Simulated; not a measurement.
# Simulated STM of puckered PAs, 2 layers, AB

What would an STM show on puckered PAs, 2 layers, AB at several biases?

Program: an electronic-structure code. Level of theory: plane-wave DFT, r2SCAN-D4, built-in PAW, in the first sound run; inputs show where later runs differ. Results are calculated unless marked as measured.

**1. Set-up**

The cell holds 8 atoms: 4 P and 4 As. Its edges and angles: a = 4.690 Å, b = 3.500 Å, c = 46.820 Å, α = 90.0°, β = 90.0°, γ = 90.0°. Vacuum lies along c.

**2. Relaxation**

The starting cell is a guess, so the in-plane lattice and the atoms are relaxed first, with the slab cut off from its images along the normal.

The input, input.yaml:

```yaml
crystal:
  lattice:
    - [4.69, 0.0, 0.0]
    - [0.0, 3.5, 0.0]
    - [0.0, 0.0, 46.8200000012]
  atoms:
    - { symbol: P, position: [0.09, 0.0, 0.4154207603] }
    - { symbol: As, position: [0.41, 0.5, 0.4175565997] }
    - { symbol: As, position: [0.91, 0.0, 0.4636907304] }
    - { symbol: P, position: [0.59, 0.5, 0.4658265698] }
    - { symbol: P, position: [0.09, 0.5, 0.5341734302] }
    - { symbol: As, position: [0.41, 0.0, 0.5363092696] }
    - { symbol: As, position: [0.91, 0.5, 0.5824434003] }
    - { symbol: P, position: [0.59, 0.0, 0.5845792397] }
  periodic: [true, true, false]
kpoints:
  mp_grid: { grid: [6, 8, 1] }
hamiltonian:
  xc: r2scan
  dispersion: d4
scf:
  occupations: { method: fermi_dirac, width: 0.05 }
  convergence: { dr2_threshold: 1.0e-09 }
relax:
  f_tol: 0.015
  max_steps: 90
  cell: {}
output:
  write_potential: true
  write_density: true
  volumetric_format: npy
```

Started as:

```console
dft run input.yaml --threads 4 --pin off --max-ram 6144MiB --backend cpu --events-out ev --progress --plain --runs-dir out
```

Numbers of over 12 decimals in the logs are rounded to 6 here.

What it wrote:

```text
Warning: relax.cell: scf.convergence.dr2_threshold = 1e-9 eV is looser than the 2.49123086576e-10 eV advised for a relaxation that steers and ends on the stress (1e-10 eV for each atom of the cell: 8, times the square of relax.cell.stress_2d_tol = 0.05 N/m over 17.9 Å (the atoms' height at the walk's start and 5 Å past either face), 2.790e-2 GPa, over a crystal's default 0.05). What an SCF threshold leaves in a stress goes as its square root, and in the free energy as the threshold itself, and one threshold admits the most on a small cell: [figures from the program's tests cut] Set scf.convergence.dr2_threshold to 2.49123086576e-10 eV or tighter. [rest of the remark cut]
Engine: dft, aarch64-unknown-linux-gnu
Pseudopotentials: kind: paw
Pseudopotential: P, paw, valence charge 5, recommended cutoff 500 eV (meta_gga), P.paw
Pseudopotential: As, paw, valence charge 15, recommended cutoff 500 eV (meta_gga), As.paw
Functional definition: r2SCAN
  parameter k0 = 0.174
  parameter k1 = 0.065
  parameter a1 = 4.9479
  exchange = r2scan_x(k0 = k0, k1 = k1, a1 = a1)
  correlation = r2scan_c
Crystal: 8 atoms, lattice volume = 768.550 Å³
Basis set: ecut = 500 eV, 19615 PW (Γ), exchange–correlation on 144×108×1440 points (64 copies of the dense FFT grid, shifted against one another)
Bands: 48, of which v1, the nominal top of the filled ones, is band 40 counted from 1 (39 counted from 0)
Symmetry: 4 space group operations
Space group: Pmc21 (ITA 26), of the structure as read, at distance tolerance 9.2e-5 Å
k-points: 20 of 48 (time reversal used)
Non-local potential: P, projectors of the file, l = 0: 2, l = 1: 2, l = 2: 2
Non-local potential: As, projectors of the file, l = 0: 2, l = 1: 2, l = 2: 3, l = 3: 1
PAW form: soft (Blöchl's): semilocal exchange-correlation on the pseudo side does not see the compensation charge
PAW frozen core: P, regenerated for the run's functional (the file was generated under x = pbe(κ = 0.804, μ = 0.219515), c = pbe(β = 0.066725))
PAW frozen core: As, regenerated for the run's functional (the file was generated under x = pbe(κ = 0.804, μ = 0.219515), c = pbe(β = 0.066725))
PAW one-centre angular grid: P, 302 points (default); XC on 160 Gauss nodes
PAW one-centre angular grid: As, 590 points (default); XC on 160 Gauss nodes
Initial density: superposition of atomic densities (neutral atoms: chi_scale 0, normalization atom), corrected by the library's trained network
Initial wavefunctions: pseudopotential atomic-orbital guess
Functional: x = r2scan, c = r2scan; τ floored in thin density (d = 2e-4 eV/Å³)
SCF iter   1: F=—  HF=-22495.119643 eV  |F-HF|=—  |Δ(HF+E_count)|=         —  Δρ=2.67e-3  dr2=1.25e-1  dr2_τ=3.22e-2  ethr=1.77e-3  ⟨swp⟩=11.1  Hψ=4886  notcnv=0
preconditioner: auto → Resta (q_TF=auto, 1.871 Å⁻¹)  ε∞=1.9  [insulator: Δε(μ)=0.707 eV  Ē_g=9.109 eV  σ=0.050 eV  W_gap=1.00  n_scr=78 (ndim 8)  ℏωp=8.5 eV  f_vac=0.746  D(μ)=0.00/eV (n_scr^D=0)  ε∞_Penn≈1.9  vacuum switching on, ρ_ref=6.0e-3 e/Å³]
SCF iter   2: F=—  HF=-22495.139134 eV  |F-HF|=—  |Δ(HF+E_count)|=   1.95e-2  Δρ=1.33e-3  dr2=7.17e-2  dr2_τ=8.19e-4  ethr=1.57e-4  ⟨swp⟩=4.9  Hψ=2666  notcnv=0  defer=32
SCF iter   3: F=—  HF=-22495.134272 eV  |F-HF|=—  |Δ(HF+E_count)|=   4.86e-3  Δρ=8.10e-4  dr2=2.32e-2  dr2_τ=1.81e-4  ethr=8.96e-5  ⟨swp⟩=3.3  Hψ=1411  notcnv=0  defer=32
SCF iter   4: F=—  HF=-22495.132749 eV  |F-HF|=—  |Δ(HF+E_count)|=   1.52e-3  Δρ=4.48e-4  dr2=2.90e-3  dr2_τ=1.84e-5  ethr=2.90e-5  ⟨swp⟩=2.5  Hψ=1081  notcnv=0  defer=32
SCF iter   5: F=—  HF=-22495.132916 eV  |F-HF|=—  |Δ(HF+E_count)|=   1.67e-4  Δρ=1.39e-4  dr2=2.62e-4  dr2_τ=3.62e-6  ethr=3.63e-6  ⟨swp⟩=2.7  Hψ=1298  notcnv=0  defer=32
SCF iter   6: F=—  HF=-22495.132969 eV  |F-HF|=—  |Δ(HF+E_count)|=   5.25e-5  Δρ=2.30e-5  dr2=5.05e-6  dr2_τ=1.09e-7  ethr=3.27e-7  ⟨swp⟩=3.3  Hψ=1824  notcnv=0  defer=32
SCF iter   7: F=—  HF=-22495.132889 eV  |F-HF|=—  |Δ(HF+E_count)|=   8.04e-5  Δρ=6.65e-6  dr2=4.18e-7  dr2_τ=1.27e-8  ethr=6.31e-9  ⟨swp⟩=3.2  Hψ=2007  notcnv=0  defer=32
SCF iter   8: F=—  HF=-22495.132889 eV  |F-HF|=—  |Δ(HF+E_count)|=   6.67e-7  Δρ=1.76e-6  dr2=4.15e-8  dr2_τ=9.38e-10  ethr=5.22e-10  ⟨swp⟩=2.9  Hψ=1914  notcnv=0  defer=32
SCF iter   9: F=—  HF=-22495.132889 eV  |F-HF|=—  |Δ(HF+E_count)|=   2.36e-8  Δρ=6.04e-7  dr2=5.00e-9  dr2_τ=1.57e-10  ethr=5.19e-11  ⟨swp⟩=3.1  Hψ=2068  notcnv=0  defer=32
SCF iter  10: F=-22495.132889 eV  HF=-22495.132889 eV  |F-HF|=1.13e-10  |Δ(HF+E_count)|=   9.60e-9  Δρ=1.75e-7  dr2=4.37e-10  dr2_τ=7.18e-12  ethr=1.25e-12  ⟨swp⟩=11.7  Hψ=7036  notcnv=0
SCF 1 converged in 10 iterations: F = -22495.132889 eV  dr2 = 4.37e-10
  greatest PAW one-centre occupation: 0.999 electrons in one spin orbital (limit 2), on the As atom at site 5 (counted from 0), in its partial waves of l = 2
relax step   1: F+E_penalty+E_count = -22495.13288932 eV  Δ(F+E_penalty+E_count) = +0.000e0 eV  max|allowed force component| = 8.745e-1 eV/Å  Δτ_max = 0.0000 Å  P = +1.004 N/m  Ω = 768.550 Å³  fix = [c, alpha, beta]  reactions: c +0.000 N/m  (10 SCF iters, accepted)
Crystal: 8 atoms, lattice volume = 738.329 Å³
Basis set: ecut = 500 eV, 18699 PW (Γ), exchange–correlation on 144×108×1440 points (64 copies of the dense FFT grid, shifted against one another)
Initial density: handed on by an earlier stage of this run
Initial wavefunctions: those handed on with the density
iter 1 solved again at ethr=1.83e-4 eV; its pass at ethr=3.10e-3 eV (dr2=1.47e-1 eV) is discarded
SCF iter   1: F=—  HF=-22494.940411 eV  |F-HF|=—  |Δ(HF+E_count)|=         —  Δρ=5.85e-3  dr2=1.48e-1  dr2_τ=2.22e-1  ethr=1.83e-4  ⟨swp⟩=2.9  Hψ=6647  notcnv=0
preconditioner: auto → Resta (q_TF=auto, 1.884 Å⁻¹)  ε∞=1.9  [insulator: Δε(μ)=0.511 eV  Ē_g=9.135 eV  σ=0.050 eV  W_gap=0.99  n_scr=76 (ndim 8)  ℏωp=8.6 eV  f_vac=0.750  D(μ)=0.01/eV (n_scr^D=0)  ε∞_Penn≈1.9  vacuum switching on, ρ_ref=6.1e-3 e/Å³]
SCF iter   2: F=—  HF=-22495.229184 eV  |F-HF|=—  |Δ(HF+E_count)|=   2.89e-1  Δρ=3.22e-3  dr2=3.87e-2  dr2_τ=9.31e-4  ethr=1.83e-4  ⟨swp⟩=3.5  Hψ=1732  notcnv=0
SCF iter   3: F=—  HF=-22495.248324 eV  |F-HF|=—  |Δ(HF+E_count)|=   1.91e-2  Δρ=1.22e-3  dr2=4.45e-2  dr2_τ=3.32e-4  ethr=4.84e-5  ⟨swp⟩=3.6  Hψ=1911  notcnv=0
SCF iter   4: F=—  HF=-22495.246517 eV  |F-HF|=—  |Δ(HF+E_count)|=   1.81e-3  Δρ=4.80e-4  dr2=1.55e-2  dr2_τ=9.71e-5  ethr=4.84e-5  ⟨swp⟩=3.6  Hψ=1559  notcnv=0
SCF iter   5: F=—  HF=-22495.244791 eV  |F-HF|=—  |Δ(HF+E_count)|=   1.73e-3  Δρ=1.52e-4  dr2=4.27e-4  dr2_τ=2.11e-6  ethr=1.93e-5  ⟨swp⟩=2.5  Hψ=1317  notcnv=0  defer=3
[...]
SCF iter  10: F=—  HF=-22495.307210 eV  |F-HF|=—  |Δ(HF+E_count)|=   2.79e-8  Δρ=3.64e-7  dr2=1.30e-9  dr2_τ=3.22e-11  ethr=3.60e-11  ⟨swp⟩=2.9  Hψ=1594  notcnv=0  defer=4
SCF iter  11: F=-22495.307210 eV  HF=-22495.307210 eV  |F-HF|=4.00e-10  |Δ(HF+E_count)|=   3.12e-9  Δρ=8.67e-8  dr2=1.15e-10  dr2_τ=1.79e-12  ethr=1.25e-12  ⟨swp⟩=11.2  Hψ=6513  notcnv=0
SCF 3 converged in 11 iterations: F = -22495.307210 eV  dr2 = 1.15e-10
relax step   3: F+E_penalty+E_count = -22495.30721000 eV  Δ(F+E_penalty+E_count) = -6.252e-2 eV  max|allowed force component| = 1.695e-1 eV/Å  Δτ_max = 0.1898 Å  P = +0.613 N/m  Ω = 749.412 Å³  energy of the carried Pulay correction = +4.543e-4 eV  fix = [c, alpha, beta]  reactions: c +0.000 N/m  (11 SCF iters, accepted)
[...]
relax step   4: F+E_penalty+E_count = -22495.34215145 eV  Δ(F+E_penalty+E_count) = -3.494e-2 eV  max|allowed force component| = 8.608e-2 eV/Å  Δτ_max = 0.1305 Å  P = -0.598 N/m  Ω = 758.731 Å³  energy of the carried Pulay correction = +2.317e-4 eV  fix = [c, alpha, beta]  reactions: c +0.000 N/m  (10 SCF iters, accepted)
[...]
relax step   5: F+E_penalty+E_count = -22495.34906923 eV  Δ(F+E_penalty+E_count) = -6.918e-3 eV  max|allowed force component| = 5.383e-2 eV/Å  Δτ_max = 0.0397 Å  P = +0.193 N/m  Ω = 749.318 Å³  energy of the carried Pulay correction = +4.566e-4 eV  fix = [c, alpha, beta]  reactions: c +0.000 N/m  (10 SCF iters, accepted)
[...]
relax step   6: F+E_penalty+E_count = -22495.35004232 eV  Δ(F+E_penalty+E_count) = -9.731e-4 eV  max|allowed force component| = 4.614e-3 eV/Å  Δτ_max = 0.0115 Å  P = +0.013 N/m  Ω = 750.080 Å³  energy of the carried Pulay correction = +4.382e-4 eV  fix = [c, alpha, beta]  reactions: c +0.000 N/m  (8 SCF iters, accepted)
Initial wavefunctions: pseudopotential atomic-orbital guess (no wavefunctions were taken with the density)
iter 1 solved again at ethr=3.70e-7 eV; its pass at ethr=3.10e-3 eV (dr2=2.96e-4 eV) is discarded
SCF iter   1: F=—  HF=-22495.349688 eV  |F-HF|=—  |Δ(HF+E_count)|=         —  Δρ=6.25e-6  dr2=3.76e-8  dr2_τ=1.56e-7  ethr=3.70e-7  ⟨swp⟩=5.5  Hψ=8767  notcnv=0
eigensolver tolerance schedule: the retry pair's looser diagonalisation over-reported the residual by 7867.62 of it (diagonalisation noise at 15.17 of the residual, at the tolerance the schedule requests for it); recorded, not acted on — ethr = c·dr2/N_el stays at c = 1.0e-1
preconditioner: auto → Resta (q_TF=auto, 1.879 Å⁻¹)  ε∞=1.9  [insulator: Δε(μ)=0.630 eV  Ē_g=9.104 eV  σ=0.050 eV  W_gap=1.00  n_scr=80 (ndim 8)  ℏωp=8.6 eV  f_vac=0.747  D(μ)=0.00/eV (n_scr^D=0)  ε∞_Penn≈1.9  vacuum switching on, ρ_ref=6.0e-3 e/Å³]
SCF iter   2: F=—  HF=-22495.349602 eV  |F-HF|=—  |Δ(HF+E_count)|=   8.59e-5  Δρ=3.19e-6  dr2=1.46e-8  dr2_τ=9.94e-9  ethr=4.70e-11  ⟨swp⟩=5.2  Hψ=3371  notcnv=0
SCF iter   3: F=—  HF=-22495.349602 eV  |F-HF|=—  |Δ(HF+E_count)|=   9.27e-8  Δρ=1.36e-6  dr2=2.98e-9  dr2_τ=1.71e-9  ethr=1.83e-11  ⟨swp⟩=2.6  Hψ=1416  notcnv=0
SCF iter   4: F=—  HF=-22495.349602 eV  |F-HF|=—  |Δ(HF+E_count)|=   1.97e-8  Δρ=3.09e-7  dr2=2.94e-9  dr2_τ=6.78e-11  ethr=1.25e-12  ⟨swp⟩=17.1  Hψ=7511  notcnv=0
SCF iter   5: F=-22495.349602 eV  HF=-22495.349602 eV  |F-HF|=2.04e-10  |Δ(HF+E_count)|=  1.89e-10  Δρ=1.55e-7  dr2=6.17e-10  dr2_τ=1.36e-11  ethr=1.25e-12  ⟨swp⟩=8.2  Hψ=5778  notcnv=0
SCF 7 converged in 5 iterations: F = -22495.349602 eV  dr2 = 6.17e-10
relax step   7: F+E_penalty+E_count = -22495.34960208 eV  Δ(F+E_penalty+E_count) = +4.402e-4 eV  max|allowed force component| = 4.612e-3 eV/Å  Δτ_max = 0.0000 Å  P = +0.012 N/m  Ω = 750.080 Å³  fix = [c, alpha, beta]  reactions: c +0.000 N/m  stress off target by 2.95e-2 N/m on what of the cell is left free  SCF on the basis re-selected at this cell (its energy is not comparable with the rows above)  (5 SCF iters)
basis re-selected at this cell: Δ(F+E_penalty+E_count) = +4.402e-4 eV, ΔP = -0.001 N/m vs the last step (what re-selecting the basis moved, of the pressure what is left beyond the Pulay correction that the steps carried, after the strain that the cell walked since its last selection, with what the two solves' SCF thresholds leave and, on support functions, any second-order correction that the steps lacked; it is no m [...]
WARN: The output density's exchange-correlation potential varies sharply where the density is thin. Do not read a vacuum level from v_tot or v_xc, or from such a field of the output density. On a cell that repeats whose density bears no net charge and no dipole along the vacuum's axis use v_es (v_loc + v_h of the components); under efield.dipole_correction with no amplitude use v_es + v_field, which holds any externa [...]
SCF converged after 5 iterations
Free energy (F): -22495.349602 eV
Harris-Foulkes:  -22495.349602 eV  (|F-HF|=2.04e-10)
Internal energy: -22495.349539 eV  (E = F + TS)
E sigma→0 (E₀):  -22495.349571 eV
Entropy (-TS):   -0.000063 eV (-0.008 meV/atom)
Fermi energy:    -4.377282 eV
--- Per-component energies (eV) ---
  E_band       = -2110.297427
  E_kinetic    = 686.639546
  E_local      = -306829.066606  (includes V_loc(G=0)·N_el)
  E_nonlocal   = -2545.762186
  E_hartree    = 153146.142938
  E_xc         = -527.576791
  E_vxc        = -594.995298  (∫ρ·V_xc dr)
  E_paw        = -9692.941576  (= ΣΔE_a)
  E_vpaw       = 850.471861  (= ΣTr[D̂ρ^β])
  E_aug_tail   = -0.000021  (compensation charges beyond the density's cutoff)
  E_vtau       = 30.121886  (kinetic-family band-sum trace: ∫τ·v_τ [+ j·A + Jᵃ·Aᵃ] dr)
  E_ewald      = 143274.319194
  E_disp       = -0.911037  (pairwise vdW)
  E_core_change = -6.193000  (= ΣΔE_core)
  E_smearing   = -0.000063  (= −TS)
  E_closure    = -0.000000  (closes the sum)
  Σ components = -22495.349602   (vs F -22495.349602, Δ=0.00e0)
--- Forces (eV/Å), atoms counted from 1 ---
  atom   1  P     -0.00212764     0.00000000     0.00195584
  atom   2  As     0.00461201     0.00000000    -0.00227752
  atom   3  As    -0.00167018     0.00000000    -0.00152701
  atom   4  P     -0.00081286    -0.00000000     0.00409723
  atom   5  P     -0.00081286    -0.00000000    -0.00409723
  atom   6  As    -0.00167018     0.00000000     0.00152701
  atom   7  As     0.00461201     0.00000000     0.00227752
  atom   8  P     -0.00212764     0.00000000    -0.00195584
  max |Σ_I F_I| component: 2.67e-6 eV/Å
--- 2D stress c σ (N/m, compression-positive) ---
       -0.005471       0.000000       0.000000
        0.000000       0.029500       0.000000
        0.000000       0.000000       0.000000
  P = ½ c Tr σ = 0.0120 N/m
--- Band table (eV; the first three rows and the last of 20) ---
  k-point 0: bands = [... 36 lower, -6.4996, -6.4667, -5.4082, -4.6913, -4.0615, -3.4698, -2.9842, -2.8385, ... 4 higher]
  k-point 1: bands = [... 36 lower, -6.8580, -6.4229, -5.4274, -4.8594, -3.9118, -3.3460, -2.3632, -2.2362, ... 4 higher]
  k-point 2: bands = [... 36 lower, -6.7816, -6.3870, -5.6741, -5.4650, -3.7068, -3.6468, -3.2284, -2.6904, ... 4 higher]
  k-point 19: bands = [... 36 lower, -6.4309, -6.4309, -6.4135, -6.4135, -2.2179, -2.2179, -2.2140, -2.2140, ... 4 higher]
  the weakly bound empty levels are not read free of the cell's end (no_gap_told)
--- Relaxed structure (6 steps of the walk, 6 accepted, 1 SCFs on fresh bases) ---
  F+E_penalty+E_count = -22495.34960208 eV   max|allowed force component| = 4.612e-3 eV/Å   (the final SCF, on the basis selected at the relaxed cell)
  cell:  # Å, volume = 750.0803 Å³
    - [4.614998, 0.0, 0.0]
    - [0.0, 3.471402, 0.0]
    - [0.0, 0.0, 46.8200000012]
  atoms:
    - { symbol: P, position: [0.079265, 0, 0.418672] }
    - { symbol: As, position: [0.420416, 0.500000, 0.416872] }
    - { symbol: As, position: [0.921218, 0, 0.466687] }
    - { symbol: P, position: [0.579101, 0.500000, 0.464874] }
    - { symbol: P, position: [0.079101, 0.500000, 0.535126] }
    - { symbol: As, position: [0.421218, 0, 0.533313] }
    - { symbol: As, position: [0.920416, 0.500000, 0.583128] }
    - { symbol: P, position: [0.579265, 0, 0.581328] }
```

The job ended after 6.1 min (4 threads of Arm Neoverse V1, shared host; peak memory 2.7 GiB).

Relaxation path:

| step | energy less that of the first step (eV) | largest force component (eV/Å) | volume (Å³) |
| --- | --- | --- | --- |
| 1 | 0.0000 | 0.8745 | 768.55 |
| 2 | -0.1118 | 0.2850 | 738.33 |
| 3 | -0.1743 | 0.1695 | 749.41 |
| 4 | -0.2093 | 0.0861 | 758.73 |
| 5 | -0.2162 | 0.0538 | 749.32 |
| 6 | -0.2172 | 0.0046 | 750.08 |
| 7* | -0.2167 | 0.0046 | 750.08 |

Relaxation steps marked * repeat the geometry before them on a plane-wave basis chosen anew for their cell, so energy and pressure can jump there.

The run keeps the 4 symmetry operations that it works with, so distortions that break them were not tested.

| cell as run | before | after | change |
| --- | --- | --- | --- |
| a (Å) | 4.690 | 4.615 | -1.6 % |
| b (Å) | 3.500 | 3.471 | -0.8 % |

The atoms that moved most (Å, along periodic axes as changes of fractional coordinates times the final cell, across vacuum about the mean position):

| atom | dx | dy | dz | length |
| --- | --- | --- | --- | --- |
| P1 | -0.050 | 0.000 | 0.152 | 0.160 |
| P8 | -0.050 | 0.000 | -0.152 | 0.160 |
| As6 | 0.052 | 0.000 | -0.140 | 0.150 |
| As3 | 0.052 | 0.000 | 0.140 | 0.150 |
| P5 | -0.050 | 0.000 | 0.045 | 0.067 |
| P4 | -0.050 | 0.000 | -0.045 | 0.067 |
| As2 | 0.048 | 0.000 | -0.032 | 0.058 |
| As7 | 0.048 | 0.000 | 0.032 | 0.058 |

The lattice constant a goes from 4.690 to 4.615 Å.

[end of part 1 of 3]

[Logs are printed without paths, hosts, clocks, repeated set-up lines and the standing remarks that a program may print on its own settings, such as how far it seeks lower states.]

[Hosts, paths, dates, database ids (printed as entryN), source tags and the programs' standing remarks are cut or masked in the printed files.]
